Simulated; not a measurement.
**What other settings do to the phonons of AlP (model cell, started as CsCl type)**

Which inputs matter for the phonons of AlP (model cell, started as CsCl type), and which break the run?

Program: an electronic-structure code. Level of theory: DFT PBE, scalar-relativistic, plane waves, PAW. Results are calculated unless marked as measured.

Report form: the programs' logs are mostly left out.

The structure was built from a prototype and need not be the compound's stable phase.

## (1) Set-up

Symmetry: Pm-3m, No. 221, cubic system. Conventional cell: a = 3.121 Å, b = 3.121 Å, c = 3.121 Å, α = 90.00°, β = 90.00°, γ = 90.00°. Nearest to Al lie 8 P at 2.70 Å. Nearest to P lie 8 Al at 2.70 Å. Farther neighbours are not listed.

## (2) Zone-centre response

The cell comes from relaxations at this level that are not shown. The zone centre comes first: it holds the modes that light can see, as far as symmetry allows. No field response is asked, since the mesh shows no gap.

File input.yaml:

```yaml
crystal:
  lattice:
    - [3.1209647278, 0.0, 0.0]
    - [0.0, 3.1209647278, 0.0]
    - [0.0, 0.0, 3.1209647278]
  atoms:
    - { symbol: Al, position: [0.0, 0.0, 0.0] }
    - { symbol: P, position: [0.5, 0.5, 0.5] }
kpoints:
  mp_grid: { grid: [12, 12, 12] }
hamiltonian:
  xc: pbe
scf:
  occupations: { method: methfessel_paxton, width: 0.15 }
output:
  eigenvalues: true
phonons:
  method: dfpt
```

Command:

```bash
$ dft run input.yaml --threads 4 --pin off --max-ram 7168MiB --backend cpu --events-out ev --progress --plain --runs-dir out
```

Wall time 3 s (4 threads of Arm Neoverse V2, shared host); peak memory 0.43 GiB.

Numbers from this step:

| Property | Result |
| --- | --- |
| volume per atom | 15.20 Å³ |
| gap on the k-mesh | 0 eV |
| sum-rule residual before enforcement | 2.06e-5 eV/Å² |
| point group | m-3m |
| highest optical mode at the zone centre (no LO-TO term) | 151.8 cm⁻¹ |
| lowest optical zone-centre mode | 151.8 cm⁻¹ |

Patterns of degenerate modes are one choice out of their space. The modes at Γ (shares of kinetic energy by element, %):

```tsv
mode	frequency (cm⁻¹)	symmetry	Al %	P %
1	0.0	acoustic	47	53
2	0.0	acoustic	47	53
3	0.0	acoustic	47	53
4	151.8	T1u	53	47
5	151.8	T1u	53	47
6	151.8	T1u	53	47
```

Displacements in mode 6 (151.8 cm⁻¹), the largest set to 1:
```
Al1  0.00  1.00  0.00
P2   0.00 -0.87  0.00
```

Before it was imposed, the acoustic sum rule was missed by 2.1e-5 eV/Å². Small misses are needed for a sound result but don't prove that mesh and cutoff are converged. The lowest optical mode is real, 152 cm⁻¹.

## (3) The dispersion

Stability and thermal properties need the whole zone. Linear response on a 4×4×4 q mesh gives force constants as far as a supercell of that size would.

input.yaml: that of step 2 with these lines changed.

```diff
@@ -18 +18,8 @@
   method: dfpt
+  qmesh: [4, 4, 4]
+  temperatures: { t_max: 1000, t_step: 50 }
+  qpath:
+    path:
+      - [[0.0, 0.0, 0.0], [0.0, 0.5, 0.0], [0.5, 0.5, 0.0], [0.0, 0.0, 0.0], [0.5, 0.5, 0.5], [0.0, 0.5, 0.0]]
+      - [[0.5, 0.5, 0.5], [0.5, 0.5, 0.0]]
+    npoints: 10
```

Elapsed: 71 s, on 4 threads; peak memory 0.89 GiB; 4.5 min of CPU time.

Numbers from this step:

```yaml
sum_rule_residual_before_enforcement: 1.88e-5 eV/Å²
lowest_frequency_on_the_path: -267.6 cm⁻¹
highest_frequency_on_the_path_or_at_a_solved_wavevector: 226.6 cm⁻¹
lowest_mode_on_the_q_mesh_acoustic_modes_at_gamma_apart: -267.6 cm⁻¹
```

Frequencies (cm⁻¹) solved at each irreducible wavevector; negative means imaginary. Frequencies by wavevector, by row:

```tsv
q in reciprocal lattice units	star	mode 1	mode 2	mode 3	mode 4	mode 5	mode 6
0 0 0	1	0	0	0	151.8	151.8	151.8
0 0 0.25	6	-48.5	-48.5	110.8	127.6	127.6	164.9
0 0 -0.5	3	-136.2	-136.2	124.2	124.2	176.3	206.8
0 0.25 0.25	12	-73.1	48.7	85.2	109.8	178.2	188.8
0 0.25 -0.5	12	-230.5	-104.9	91.9	117.6	186.2	201.2
0 -0.5 -0.5	3	-267.6	65.6	120.1	120.1	220.7	220.7
0.25 0.25 0.25	8	-220.8	-75.5	-75.5	154.6	154.6	165.4
0.25 0.25 -0.5	12	-130.4	-52.5	109	170.4	184.9	215.2
0.25 -0.5 -0.5	6	-158.8	96.2	96.2	149	189.5	189.5
-0.5 -0.5 -0.5	1	222.1	222.1	222.1	226.6	226.6	226.6
```

Symmetry leaves 10 wavevectors to solve. The lowest mode among them, the acoustic zeros apart, lies at q = (0, -0.5, -0.5) and is imaginary, 267.6i cm⁻¹, so the energy falls along it.

## (4) Test: field response on

The change under test: field response on. The response to a static field needs a gap. Against the base run the input also has no q mesh and a cap on SCF iterations.

input.yaml, the sections that differ from step 3:

```yaml
scf:
  occupations: { method: methfessel_paxton, width: 0.15 }
  max_iter: 60
phonons:
  method: dfpt
  dielectric: true
  rigid_motions: translations
# crystal, kpoints, hamiltonian, output: as in step 3
```

Run time: 1 s. Hardware: 4 threads; peak memory 0.33 GiB.

The run ended with an error after its SCF cycle had converged; no result of it is taken.

The fault put into the input: a field response asked of a metal.

## (5) Test: spin polarisation on

The change under test: spin polarisation on. A non-magnetic cell should fall back to the same result. Against the base run the input also has no q mesh and Gaussian smearing of 0.05 eV.

File input.yaml:

```yaml
crystal:
  lattice:
    - [3.1209647278, 0.0, 0.0]
    - [0.0, 3.1209647278, 0.0]
    - [0.0, 0.0, 3.1209647278]
  atoms:
    - { symbol: Al, position: [0.0, 0.0, 0.0], spin: 1.0 }
    - { symbol: P, position: [0.5, 0.5, 0.5] }
kpoints:
  mp_grid: { grid: [12, 12, 12] }
hamiltonian:
  xc: pbe
scf:
  occupations: { method: gaussian, width: 0.05 }
output:
  eigenvalues: true
  populations: true
magnetization:
  spin_polarized: true
phonons:
  method: dfpt
```

Wall time 5.6 s (4 threads); peak memory 0.52 GiB; 20 s of CPU time.

Numbers from this step:

```
sum-rule residual before enforcement                    : 7.91e-6 eV/Å²
highest optical mode at the zone centre (no LO-TO term) : 150.3 cm⁻¹
lowest optical zone-centre mode                         : 150.3 cm⁻¹
```

Patterns of degenerate modes are one choice out of their space. Modes at Γ, with each element's share of the kinetic energy:

```tsv
mode	frequency (cm⁻¹)	symmetry	Al %	P %
1	0.0	acoustic	47	53
2	0.0	acoustic	47	53
3	0.0	acoustic	47	53
4	150.3	T1u	53	47
5	150.3	T1u	53	47
6	150.3	T1u	53	47
```

With spin polarisation on the modes at Γ move by up to 1.5 cm⁻¹.

## (6) Test: listed wavevectors

The change under test: listed wavevectors. Wavevectors can be solved one by one, with no interpolation.

File input.yaml:

```yaml
crystal:
  lattice:
    - [3.1209647278, 0.0, 0.0]
    - [0.0, 3.1209647278, 0.0]
    - [0.0, 0.0, 3.1209647278]
  atoms:
    - { symbol: Al, position: [0.0, 0.0, 0.0] }
    - { symbol: P, position: [0.5, 0.5, 0.5] }
kpoints:
  mp_grid: { grid: [12, 12, 12] }
hamiltonian:
  xc: pbe
scf:
  occupations: { method: methfessel_paxton, width: 0.15 }
output:
  eigenvalues: true
phonons:
  method: dfpt
  qpoints: [[0.5, 0, 0], [0.5, 0.5, 0], [0.25, 0, 0]]
```

Elapsed: 18 s, on 4 threads; peak memory 0.68 GiB.

This step gave:

```
sum-rule residual before enforcement                    : 1.88e-5 eV/Å²
highest optical mode at the zone centre (no LO-TO term) : 151.8 cm⁻¹
lowest optical zone-centre mode                         : 151.8 cm⁻¹
```

Frequencies (cm⁻¹) solved at each listed wavevector; negative means imaginary. Points related by symmetry give equal rows. Frequencies by wavevector, by row:

```tsv
q in reciprocal lattice units	mode 1	mode 2	mode 3	mode 4	mode 5	mode 6
0.5 0 0	-136.2	-136.2	124.2	124.2	176.3	206.8
0.5 0.5 0	-267.6	65.6	120.1	120.1	220.7	220.7
0.25 0 0	-48.5	-48.5	110.8	127.6	127.6	164.9
```

Patterns of degenerate modes are one choice out of their space. The modes at Γ (shares of kinetic energy by element, %):

```tsv
mode	frequency (cm⁻¹)	symmetry	Al %	P %
1	0.0	acoustic	47	53
2	0.0	acoustic	47	53
3	0.0	acoustic	47	53
4	151.8	T1u	53	47
5	151.8	T1u	53	47
6	151.8	T1u	53	47
```

Solved one by one, the lowest modes are -136.2 cm⁻¹ at q = (0.5, 0, 0), -267.6 cm⁻¹ at q = (0.5, 0.5, 0) and -48.5 cm⁻¹ at q = (0.25, 0, 0).

## (7) Outcome

```json
{
 "highest optical mode at the zone centre (no LO-TO term), base": "152 cm⁻¹",
 "lowest optical zone-centre mode, base": "152 cm⁻¹",
 "highest optical mode at the zone centre (no LO-TO term), spin polarisation on": "150 cm⁻¹",
 "lowest optical zone-centre mode, spin polarisation on": "150 cm⁻¹",
 "highest optical mode at the zone centre (no LO-TO term), listed wavevectors": "152 cm⁻¹",
 "lowest optical zone-centre mode, listed wavevectors": "152 cm⁻¹"
}
```

With field response on the run ended with an error: a field response asked of a metal. With spin polarisation on the modes at Γ move by up to 1.5 cm⁻¹. Solved one by one, the lowest modes are -136.2 cm⁻¹ at q = (0.5, 0, 0), -267.6 cm⁻¹ at q = (0.5, 0.5, 0) and -48.5 cm⁻¹ at q = (0.25, 0, 0). The base run itself has imaginary modes: it ran to its end, but the structure is not a minimum. With no gap, or one that is small against the smearing, the frequencies hang on the k mesh and the smearing, most of all near Kohn anomalies. The starting cell was built on a prototype and not taken from a measurement, so the phase need not exist. These are harmonic frequencies at zero temperature: anharmonic shifts, linewidths and thermal expansion are left out.

[Logs are printed without paths, hosts, clocks, repeated set-up lines and the standing remarks that a program may print on its own settings, such as how far it seeks lower states.]

[Hosts, paths, dates, database ids (printed as entryN), source tags and the programs' standing remarks are cut or masked in the printed files.]
